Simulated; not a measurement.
# Simulated STM of V(110)-(2x2)-Se, top site

Aim: Tersoff-Hamann images and vacuum spectra of V(110)-(2x2)-Se, top site.

Program: an electronic-structure code. Level of theory: plane-wave DFT, PBE, built-in PAW, in the first sound run; inputs show where later runs differ. Results are calculated unless marked as measured.

**1. Starting point**

The cell holds 17 atoms: 16 V and 1 Se. Its edges and angles: a = 5.231 Å, b = 5.231 Å, c = 26.190 Å, α = 90.0°, β = 90.0°, γ = 70.5°. Vacuum lies along c.

**2. Relaxation**

The structure is relaxed first, because levels and dipoles at a surface follow the positions of the outer atoms.

input.yaml reads:

```yaml
crystal:
  lattice:
    - [5.2307934389, 0.0, 0.0]
    - [1.743597813, 4.9316393488, 0.0]
    - [0.0, 0.0, 26.190452092]
  atoms:
    - { symbol: V, position: [0.0, 0.0, 0.3245457532] }
    - { symbol: V, position: [0.0, 0.5, 0.3245457532] }
    - { symbol: V, position: [0.5, 0.0, 0.3245457532] }
    - { symbol: V, position: [0.5, 0.5, 0.3245457532] }
    - { symbol: V, position: [0.25, 0.25, 0.4060816683] }
    - { symbol: V, position: [0.25, 0.75, 0.4060816683] }
    - { symbol: V, position: [0.75, 0.25, 0.4060816683] }
    - { symbol: V, position: [0.75, 0.75, 0.4060816683] }
    - { symbol: V, position: [0.0, 0.0, 0.4876175834] }
    - { symbol: V, position: [0.0, 0.5, 0.4876175834] }
    - { symbol: V, position: [0.5, 0.0, 0.4876175834] }
    - { symbol: V, position: [0.5, 0.5, 0.4876175834] }
    - { symbol: V, position: [0.25, 0.25, 0.5691534986] }
    - { symbol: V, position: [0.25, 0.75, 0.5691534986] }
    - { symbol: V, position: [0.75, 0.25, 0.5691534986] }
    - { symbol: V, position: [0.75, 0.75, 0.5691534986] }
    - { symbol: Se, position: [0.25, 0.25, 0.6754542468] }
kpoints:
  mp_grid: { grid: [6, 6, 1] }
hamiltonian:
  xc: pbe
scf:
  occupations: { method: fermi_dirac, width: 0.1 }
  convergence: { dr2_threshold: 1.0e-08 }
efield:
  axis: 3
  dipole_correction: true
  ramp_position: 0.97
  ramp_width: 0.06
relax:
  f_tol: 0.015
  max_steps: 90
  constraints: [{ sites: [0, 1, 2, 3, 4, 5, 6, 7] }]
output:
  write_potential: true
  write_density: true
  volumetric_format: npy
```

Command:

```console
> dft run input.yaml --threads 4 --pin off --max-ram 6144MiB --backend cpu --events-out ev --progress --plain --runs-dir out
```

Numbers of over 12 decimals in the logs are rounded to 6 here.

What it wrote:

```text
Engine: dft, x86_64-unknown-linux-gnu
Pseudopotentials: kind: paw
Pseudopotential: V, paw, valence charge 13, recommended cutoff 420 eV (normal), V.paw
Pseudopotential: Se, paw, valence charge 16, recommended cutoff 420 eV (normal), Se.paw
Functional definition: PBE
  parameter kappa = 0.804
  parameter beta = 0.066725
  exchange = pbe_x(kappa = kappa, mu = beta*pi^2/3)
  correlation = pbe_c(beta = beta)
Crystal: 17 atoms, lattice volume = 675.619 Å³
Basis set: ecut = 420 eV, 13163 PW (Γ), exchange–correlation on 72×72×360 points (8 copies of the dense FFT grid, shifted against one another)
Bands: 135, of which v1, the nominal top of the filled ones, is band 112 counted from 1 (111 counted from 0)
Symmetry: 4 space group operations
Space group: Cmm2 (ITA 35), of the structure as read, at distance tolerance 8.8e-5 Å
k-points: 13 of 36
Non-local potential: V, projectors of the file, l = 0: 3, l = 1: 2, l = 2: 3, l = 3: 1
Non-local potential: Se, projectors of the file, l = 0: 2, l = 1: 2, l = 2: 3, l = 3: 1
PAW form: soft (Blöchl's): semilocal exchange-correlation on the pseudo side does not see the compensation charge
PAW one-centre angular grid: V, 590 points (default); XC on 64 Gauss nodes
PAW one-centre angular grid: Se, 590 points (default); XC on 64 Gauss nodes
Initial density: superposition of atomic densities (neutral atoms: chi_scale 0, normalization atom), corrected by the library's trained network
Initial wavefunctions: pseudopotential atomic-orbital guess
Functional: x = pbe(κ = 0.804, μ = 0.219515), c = pbe(β = 0.066725)
SCF iter   1: F=—  HF=-52060.658627 eV  |F-HF|=—  |Δ(HF+E_count)|=         —  Δρ=1.00e-2  dr2=8.42e0  ethr=1.77e-3  p=-0.091 e·Å  D=-2.44e-2 V/Å  ΔV_dip=0.64 eV  dr2_dipole=1.30e0  V_vac-E_F(+/−)=5.53/4.90 eV  ⟨swp⟩=9.7  Hψ=7873  notcnv=0
efield: sawtooth ramp at fractional position 0.9700 (set: `efield.ramp_position`, or a place that a band, a saddle search or an elastic batch's reference lends), width 0.0600; the density the first Hamiltonian is built on has a dipole p = -0.091 e·Å; the dipole correction subtracts the counter field D = -2.44e-2 V/Å, which shifts the + side's vacuum level by +0.64 eV against the − side's; the planar-averaged density in the ramp window peaks in size at 4.5e-5 e/Å³
preconditioner: auto → LDOS  [metal: Δε(μ)=0.008 eV  Ē_g=2.871 eV  σ=0.100 eV  W_gap=0.02  n_scr=122 (ndim 8)  ℏωp=13.2 eV  f_vac=0.562  D(μ)=28.46/eV (n_scr^D=254)  β→1.0]
SCF iter   2: F=—  HF=-52060.541733 eV  |F-HF|=—  |Δ(HF+E_count)|=   1.17e-1  Δρ=3.23e-3  dr2=2.44e-1  ethr=1.77e-3  p=-0.129 e·Å  D=-3.45e-2 V/Å  ΔV_dip=0.90 eV  dr2_dipole=1.05e-2  V_vac-E_F(+/−)=5.62/4.71 eV  ⟨swp⟩=2.0  Hψ=2199  notcnv=0
SCF iter   3: F=—  HF=-52060.518375 eV  |F-HF|=—  |Δ(HF+E_count)|=   2.34e-2  Δρ=1.90e-3  dr2=3.67e-2  ethr=1.09e-4  p=-0.122 e·Å  D=-3.27e-2 V/Å  ΔV_dip=0.86 eV  dr2_dipole=2.04e-3  V_vac-E_F(+/−)=5.63/4.78 eV  ⟨swp⟩=3.8  Hψ=4102  notcnv=0
SCF iter   4: F=—  HF=-52060.512665 eV  |F-HF|=—  |Δ(HF+E_count)|=   5.71e-3  Δρ=3.68e-4  dr2=3.41e-3  ethr=1.64e-5  p=-0.125 e·Å  D=-3.35e-2 V/Å  ΔV_dip=0.88 eV  dr2_dipole=4.95e-4  V_vac-E_F(+/−)=5.63/4.76 eV  ⟨swp⟩=2.1  Hψ=2521  notcnv=0
SCF iter   5: F=—  HF=-52060.513059 eV  |F-HF|=—  |Δ(HF+E_count)|=   3.94e-4  Δρ=1.21e-4  dr2=1.64e-4  ethr=1.52e-6  p=-0.124 e·Å  D=-3.33e-2 V/Å  ΔV_dip=0.87 eV  dr2_dipole=7.99e-8  V_vac-E_F(+/−)=5.63/4.76 eV  ⟨swp⟩=2.1  Hψ=2324  notcnv=0
SCF iter   6: F=—  HF=-52060.513135 eV  |F-HF|=—  |Δ(HF+E_count)|=   7.61e-5  Δρ=4.20e-5  dr2=2.49e-5  ethr=7.33e-8  p=-0.124 e·Å  D=-3.33e-2 V/Å  ΔV_dip=0.87 eV  dr2_dipole=9.22e-7  V_vac-E_F(+/−)=5.63/4.76 eV  ⟨swp⟩=2.5  Hψ=2568  notcnv=0
SCF iter   7: F=—  HF=-52060.512812 eV  |F-HF|=—  |Δ(HF+E_count)|=   3.23e-4  Δρ=1.68e-5  dr2=3.64e-6  ethr=1.11e-8  p=-0.124 e·Å  D=-3.32e-2 V/Å  ΔV_dip=0.87 eV  dr2_dipole=6.60e-8  V_vac-E_F(+/−)=5.63/4.76 eV  ⟨swp⟩=2.8  Hψ=2560  notcnv=0
SCF iter   8: F=—  HF=-52060.512951 eV  |F-HF|=—  |Δ(HF+E_count)|=   1.39e-4  Δρ=5.56e-6  dr2=5.05e-7  ethr=1.63e-9  p=-0.124 e·Å  D=-3.31e-2 V/Å  ΔV_dip=0.87 eV  dr2_dipole=1.44e-8  V_vac-E_F(+/−)=5.63/4.77 eV  ⟨swp⟩=2.8  Hψ=2614  notcnv=0
SCF iter   9: F=—  HF=-52060.512951 eV  |F-HF|=—  |Δ(HF+E_count)|=   4.45e-7  Δρ=3.06e-6  dr2=1.85e-7  ethr=2.26e-10  p=-0.124 e·Å  D=-3.31e-2 V/Å  ΔV_dip=0.87 eV  dr2_dipole=2.55e-8  V_vac-E_F(+/−)=5.63/4.77 eV  ⟨swp⟩=2.4  Hψ=2514  notcnv=0
SCF iter  10: F=—  HF=-52060.512951 eV  |F-HF|=—  |Δ(HF+E_count)|=   3.90e-8  Δρ=1.20e-6  dr2=1.39e-8  ethr=8.26e-11  p=-0.124 e·Å  D=-3.31e-2 V/Å  ΔV_dip=0.87 eV  dr2_dipole=4.03e-10  V_vac-E_F(+/−)=5.63/4.77 eV  ⟨swp⟩=2.4  Hψ=2281  notcnv=0
SCF iter  11: F=-52060.512951 eV  HF=-52060.512951 eV  |F-HF|=6.18e-9  |Δ(HF+E_count)|=   3.81e-8  Δρ=3.30e-7  dr2=9.55e-10  ethr=4.46e-12  p=-0.124 e·Å  D=-3.31e-2 V/Å  ΔV_dip=0.87 eV  dr2_dipole=4.14e-13  V_vac-E_F(+/−)=5.63/4.77 eV  ⟨swp⟩=10.6  Hψ=11388  notcnv=0
SCF 1 converged in 11 iterations: F = -52060.512951 eV  dr2 = 9.55e-10
  greatest PAW one-centre occupation: 1.000 electrons in one spin orbital (limit 2), on the Se atom at site 16 (counted from 0), in its partial waves of l = 2
relax step   1: F+E_penalty+E_count = -52060.51295116 eV  Δ(F+E_penalty+E_count) = +0.000e0 eV  max|allowed force component| = 3.233e0 eV/Å  Δτ_max = 0.0000 Å  (11 SCF iters, accepted)
Initial density: handed on by an earlier stage of this run
Initial wavefunctions: those handed on with the density
iter 1 solved again at ethr=2.34e-4 eV; its pass at ethr=3.10e-3 eV (dr2=5.23e-1 eV) is discarded
SCF iter   1: F=—  HF=-52061.221490 eV  |F-HF|=—  |Δ(HF+E_count)|=         —  Δρ=4.57e-3  dr2=5.83e-1  ethr=2.34e-4  p=-0.124 e·Å  D=-3.31e-2 V/Å  ΔV_dip=0.87 eV  dr2_dipole=2.64e-3  V_vac-E_F(+/−)=5.63/4.77 eV  ⟨swp⟩=1.8  Hψ=5090  notcnv=0
efield: sawtooth ramp at fractional position 0.9700 (set: `efield.ramp_position`, or a place that a band, a saddle search or an elastic batch's reference lends), width 0.0600; the density the first Hamiltonian is built on has a dipole p = -0.124 e·Å; the dipole correction subtracts the counter field D = -3.31e-2 V/Å, which shifts the + side's vacuum level by +0.87 eV against the − side's; the planar-averaged density in the ramp window peaks in size at 4.5e-6 e/Å³
preconditioner: auto → LDOS  [metal: Δε(μ)=0.022 eV  Ē_g=2.893 eV  σ=0.100 eV  W_gap=0.05  n_scr=122 (ndim 8)  ℏωp=13.2 eV  f_vac=0.564  D(μ)=30.06/eV (n_scr^D=278)  β→1.0]
[...]
relax step   7: F+E_penalty+E_count = -52061.98149794 eV  Δ(F+E_penalty+E_count) = -1.351e-4 eV  max|allowed force component| = 7.438e-2 eV/Å  Δτ_max = 0.0273 Å  (8 SCF iters, accepted)
SCF iter   1: F=—  HF=-52061.983711 eV  |F-HF|=—  |Δ(HF+E_count)|=         —  Δρ=1.16e-3  dr2=2.02e-2  ethr=2.60e-5  p=-0.004 e·Å  D=-1.10e-3 V/Å  ΔV_dip=0.03 eV  dr2_dipole=7.35e-4  V_vac-E_F(+/−)=4.81/4.78 eV  ⟨swp⟩=2.6  Hψ=3111  notcnv=0
efield: sawtooth ramp at fractional position 0.9700 (set: `efield.ramp_position`, or a place that a band, a saddle search or an elastic batch's reference lends), width 0.0600; the density the first Hamiltonian is built on has a dipole p = -0.004 e·Å; the dipole correction subtracts the counter field D = -1.10e-3 V/Å, which shifts the + side's vacuum level by +0.03 eV against the − side's; the planar-averaged density in the ramp window peaks in size at 5.9e-6 e/Å³
preconditioner: auto → LDOS  [metal: Δε(μ)=0.024 eV  Ē_g=3.043 eV  σ=0.100 eV  W_gap=0.06  n_scr=122 (ndim 8)  ℏωp=13.2 eV  f_vac=0.578  D(μ)=27.04/eV (n_scr^D=230)  β→1.0]
SCF iter   2: F=—  HF=-52061.982925 eV  |F-HF|=—  |Δ(HF+E_count)|=   7.87e-4  Δρ=5.37e-4  dr2=2.97e-3  ethr=9.01e-6  p=-0.006 e·Å  D=-1.49e-3 V/Å  ΔV_dip=0.04 eV  dr2_dipole=2.21e-5  V_vac-E_F(+/−)=4.82/4.78 eV  ⟨swp⟩=2.0  Hψ=2228  notcnv=0
SCF iter   3: F=—  HF=-52061.982855 eV  |F-HF|=—  |Δ(HF+E_count)|=   6.94e-5  Δρ=2.13e-4  dr2=4.50e-4  ethr=1.33e-6  p=-0.005 e·Å  D=-1.39e-3 V/Å  ΔV_dip=0.04 eV  dr2_dipole=6.79e-6  V_vac-E_F(+/−)=4.82/4.78 eV  ⟨swp⟩=2.4  Hψ=2362  notcnv=0
SCF iter   4: F=—  HF=-52061.982830 eV  |F-HF|=—  |Δ(HF+E_count)|=   2.53e-5  Δρ=4.13e-5  dr2=1.34e-5  ethr=2.01e-7  p=-0.005 e·Å  D=-1.39e-3 V/Å  ΔV_dip=0.04 eV  dr2_dipole=3.84e-8  V_vac-E_F(+/−)=4.82/4.78 eV  ⟨swp⟩=2.9  Hψ=2549  notcnv=0
SCF iter   5: F=—  HF=-52061.982773 eV  |F-HF|=—  |Δ(HF+E_count)|=   5.64e-5  Δρ=1.04e-5  dr2=1.46e-6  ethr=5.98e-9  p=-0.005 e·Å  D=-1.39e-3 V/Å  ΔV_dip=0.04 eV  dr2_dipole=1.88e-7  V_vac-E_F(+/−)=4.82/4.78 eV  ⟨swp⟩=3.0  Hψ=3165  notcnv=0
SCF iter   6: F=—  HF=-52061.982775 eV  |F-HF|=—  |Δ(HF+E_count)|=   1.06e-6  Δρ=3.54e-6  dr2=1.65e-7  ethr=6.51e-10  p=-0.005 e·Å  D=-1.39e-3 V/Å  ΔV_dip=0.04 eV  dr2_dipole=1.21e-8  V_vac-E_F(+/−)=4.82/4.78 eV  ⟨swp⟩=2.0  Hψ=2489  notcnv=0
SCF iter   7: F=—  HF=-52061.982775 eV  |F-HF|=—  |Δ(HF+E_count)|=   1.65e-7  Δρ=1.77e-6  dr2=2.94e-8  ethr=7.38e-11  p=-0.005 e·Å  D=-1.39e-3 V/Å  ΔV_dip=0.04 eV  dr2_dipole=7.92e-10  V_vac-E_F(+/−)=4.82/4.78 eV  ⟨swp⟩=2.2  Hψ=2714  notcnv=0
SCF iter   8: F=-52061.982775 eV  HF=-52061.982775 eV  |F-HF|=1.11e-8  |Δ(HF+E_count)|=   5.48e-8  Δρ=3.96e-7  dr2=1.08e-9  ethr=4.46e-12  p=-0.005 e·Å  D=-1.39e-3 V/Å  ΔV_dip=0.04 eV  dr2_dipole=7.24e-12  V_vac-E_F(+/−)=4.82/4.78 eV  ⟨swp⟩=10.1  Hψ=11414  notcnv=0
SCF 8 converged in 8 iterations: F = -52061.982775 eV  dr2 = 1.08e-9
relax step   8: F+E_penalty+E_count = -52061.98277479 eV  Δ(F+E_penalty+E_count) = -1.277e-3 eV  max|allowed force component| = 4.183e-3 eV/Å  Δτ_max = 0.0127 Å  (8 SCF iters, accepted)
NSCF: frozen V_eff on 13 k-points
the band table was solved once a step of the walk had ended and its energy, with any forces and stress, was formed, with the checks that follow a solve (7843 applications of the Hamiltonian). They found nothing against the state; the energy, forces and stress were not computed again (output.eigenvalues in the input reference)
WARN: The output density's exchange-correlation potential varies sharply where the density is thin. Do not read a vacuum level from v_tot or v_xc, or from such a field of the output density. On a cell that repeats whose density bears no net charge and no dipole along the vacuum's axis use v_es (v_loc + v_h of the components); under efield.dipole_correction with no amplitude use v_es + v_field, which holds any externa [...]
SCF converged after 8 iterations
Free energy (F): -52061.982775 eV
Harris-Foulkes:  -52061.982775 eV  (|F-HF|=1.11e-8)
Internal energy: -52061.093090 eV  (E = F + TS)
E sigma→0 (E₀):  -52061.537932 eV
Entropy (-TS):   -0.889685 eV (-52.334 meV/atom)
Fermi energy:    2.669079 eV
Dipole field:    D = -0.001394 V/Å  (p = -0.005205 e·Å, saw-weighted, corrected)
Work function:   Φ+ = 4.8189 eV   Φ− = 4.7824 eV
Levels:          The Fermi level and band energies are counted from a zero that moves with the ramp; work functions are not
--- Per-component energies (eV) ---
  E_band       = -5687.907654
  E_kinetic    = 5481.664771
  E_local      = -344315.483543  (includes V_loc(G=0)·N_el)
  E_nonlocal   = -1313.401819
  E_hartree    = 170069.705247
  E_xc         = -2179.312235
  E_vxc        = -2727.642735  (∫ρ·V_xc dr)
  E_paw        = -19719.200734  (= ΣΔE_a)
  E_vpaw       = -2952.119926  (= ΣTr[D̂ρ^β])
  E_aug_tail   = 0.003626  (compensation charges beyond the density's cutoff)
  E_efield     = 0.000004  (sawtooth field / dipole correction)
  E_vefield    = -0.334092  (∫n·V_field dr)
  E_ewald      = 139914.931594
  E_smearing   = -0.889685  (= −TS)
  E_closure    = -0.000000  (closes the sum)
  Σ components = -52061.982775   (vs F -52061.982775, Δ=0.00e0)
--- Forces (eV/Å), atoms counted from 1 ---
  atom   1  V      0.02459050     0.01738811     0.52460446
  atom   2  V     -0.00626763     0.00886376     0.53531389
  atom   3  V      0.00626763    -0.00886376     0.53531389
  atom   4  V     -0.02459050    -0.01738811     0.52460446
  atom   5  V      0.00000000     0.00000000    -0.48331500
  atom   6  V      0.00000000    -0.00000000    -0.52437029
  atom   7  V      0.00000000     0.00000000    -0.52437029
  atom   8  V      0.00000000     0.00000000    -0.58760819
  atom   9  V     -0.00264684    -0.00187160    -0.00418266
  atom  10  V      0.00099736    -0.00141048     0.00327806
  atom  11  V     -0.00099736     0.00141048     0.00327806
  atom  12  V      0.00264684     0.00187160    -0.00418266
  atom  13  V      0.00000000     0.00000000    -0.00203061
  atom  14  V     -0.00000000     0.00000000     0.00055853
  atom  15  V      0.00000000    -0.00000000     0.00055853
  atom  16  V      0.00000000     0.00000000    -0.00103499
  atom  17  Se     0.00000000     0.00000000     0.00358652
  max |Σ_I F_I| component: 1.72e-6 eV/Å
--- Band table (eV; the first three rows and the last of 13) ---
  k-point 0: bands = [... 108 lower, 2.7117, 2.8321, 2.9026, 2.9266, 3.0314, 3.0909, 3.2657, 3.7763, ... 19 higher]
  k-point 1: bands = [... 108 lower, 2.5501, 2.6406, 2.7182, 2.8875, 2.9959, 3.0795, 3.2393, 3.3353, ... 19 higher]
  k-point 2: bands = [... 108 lower, 2.4070, 2.4172, 2.4880, 2.6138, 2.6175, 2.6800, 2.7123, 2.8281, ... 19 higher]
  k-point 12: bands = [... 108 lower, 2.4981, 2.5237, 2.7220, 2.8508, 2.8797, 2.8960, 2.9052, 2.9693, ... 19 higher]
--- Relaxed structure (8 steps of the walk, 8 accepted, 0 SCFs on fresh bases) ---
  F+E_penalty+E_count = -52061.98277479 eV   max|allowed force component| = 4.183e-3 eV/Å
  atoms:
    - { symbol: V, position: [0.0, 0.0, 0.3245457532] }
    - { symbol: V, position: [-2.7755575615628914e-17, 0.500000, 0.3245457532] }
    - { symbol: V, position: [0.500000, 0.0, 0.3245457532] }
    - { symbol: V, position: [0.500000, 0.5, 0.3245457532] }
    - { symbol: V, position: [0.250000, 0.25, 0.4060816683] }
    - { symbol: V, position: [0.25, 0.750000, 0.4060816683] }
    - { symbol: V, position: [0.75, 0.25, 0.4060816683] }
    - { symbol: V, position: [0.750000, 0.750000, 0.4060816683] }
    - { symbol: V, position: [0.00048417, 0.00048417, 0.487399] }
    - { symbol: V, position: [-0.00443374, 0.504434, 0.484585] }
    - { symbol: V, position: [0.504434, -0.00443374, 0.484585] }
    - { symbol: V, position: [0.499516, 0.499516, 0.487399] }
    - { symbol: V, position: [0.250000, 0.25, 0.558425] }
    - { symbol: V, position: [0.25, 0.750000, 0.566561] }
    - { symbol: V, position: [0.75, 0.25, 0.566561] }
    - { symbol: V, position: [0.750000, 0.750000, 0.559782] }
    - { symbol: Se, position: [0.250000, 0.25, 0.644910] }
```

It took 2.3 min on 4 threads of Intel Xeon 6975P-C (Granite Rapids), shared host; peak memory 2.4 GiB; 8.8 min of CPU time.

This run has no spin polarisation, although V can carry a moment.

The steps of the relaxation:

| step | energy less that of the first step (eV) | largest force component (eV/Å) |
| --- | --- | --- |
| 1 | 0.0000 | 3.2333 |
| 2 | -0.6671 | 2.9087 |
| 3 | -1.2012 | 0.9010 |
| 4 | -1.3871 | 0.4280 |
| 5 | -1.4596 | 0.1636 |
| 6 | -1.4684 | 0.0952 |
| 7 | -1.4685 | 0.0744 |
| 8 | -1.4698 | 0.0042 |

The run keeps the 4 symmetry operations that it works with, so distortions that break them were not tested.

The atoms that moved most (Å):

| atom | dx | dy | dz | length |
| --- | --- | --- | --- | --- |
| Se17 | 0.000 | 0.000 | -0.800 | 0.800 |
| V13 | 0.000 | 0.000 | -0.281 | 0.281 |
| V16 | 0.000 | 0.000 | -0.245 | 0.245 |
| V11 | 0.015 | -0.022 | -0.079 | 0.084 |
| V10 | -0.015 | 0.022 | -0.079 | 0.084 |
| V15 | 0.000 | 0.000 | -0.068 | 0.068 |
| V14 | 0.000 | 0.000 | -0.068 | 0.068 |
| V12 | -0.003 | -0.002 | -0.006 | 0.007 |

Numbers from this step:

```
energy at zero smearing        : -52061.5379 eV
work function, upper face      : 4.819 eV
work function, lower face      : 4.782 eV
dipole along the normal        : -0.005205 e·Å
step between the vacuum levels : 0.03651 eV
```

The relaxation took 8 steps and lowered the energy by 1.5 eV; the largest force on the free atoms ends at 0.0042 eV/Å.

The work function of the upper face is 4.82 eV.

(Continued in part 2 of 3.)

[Logs are printed without paths, hosts, clocks, repeated set-up lines and the standing remarks that a program may print on its own settings, such as how far it seeks lower states.]

[Hosts, paths, dates, database ids (printed as entryN), source tags and the programs' standing remarks are cut or masked in the printed files.]
